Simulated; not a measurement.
Computed results, one entry a study.

## Work function of Mo(100): what the settings cost and change

The cell holds 7 atoms: 7 Mo. Cell: a = 3.150 Å, b = 3.150 Å, c = 27.450 Å, α = 90.0°, β = 90.0°, γ = 90.0°. Vacuum lies along c.

* method: plane-wave DFT, PBE, built-in PAW
* program: unnamed code
* settings of one run: metal Mo, face 100, setting cutoff 200 eV
* cost: 13 runs, 6.4 min in all on 2 threads of Intel Xeon 6975P-C (Granite Rapids), shared host (the runs of this entry)
* notes: The program’s warnings: cutoff below recommended, vacuum density over bound and xc potential rough in thin density. Against the finest mesh, 20 points along a, the coarser ones are off by +0.56 (2), +0.00 (4) and +0.01 (9) eV. The program marks the value as in doubt in “cutoff 200 eV”. The ladder’s slabs use the tabulated experimental lattice constant (two decimals; a low-temperature value for the alkali metals). This open face is not relaxed here, and relaxation moves such faces by up to a few tenths of an eV.
* work function, cutoff 420 eV: 3.952 eV
* work function, cutoff 600 eV: 3.952 eV
* work function, mesh 2x2: 4.512 eV
* work function, methfessel_paxton smearing 0.2 eV: 3.936 eV

The run at the highest cutoff gives 3.95 eV, and the settings tried spread the value from 3.94 to 4.51 eV. Against 600 eV, a cutoff of 200 eV is off by +0.152 eV.

[Hosts, paths, dates, database ids (printed as entryN), source tags and the programs' standing remarks are cut or masked in the printed files.]

[Maps of the electrostatic potential energy from the program leave out the sawtooth potential of an applied field or a dipole correction, so their vacuum need not be flat; planar profiles and work functions include it.]
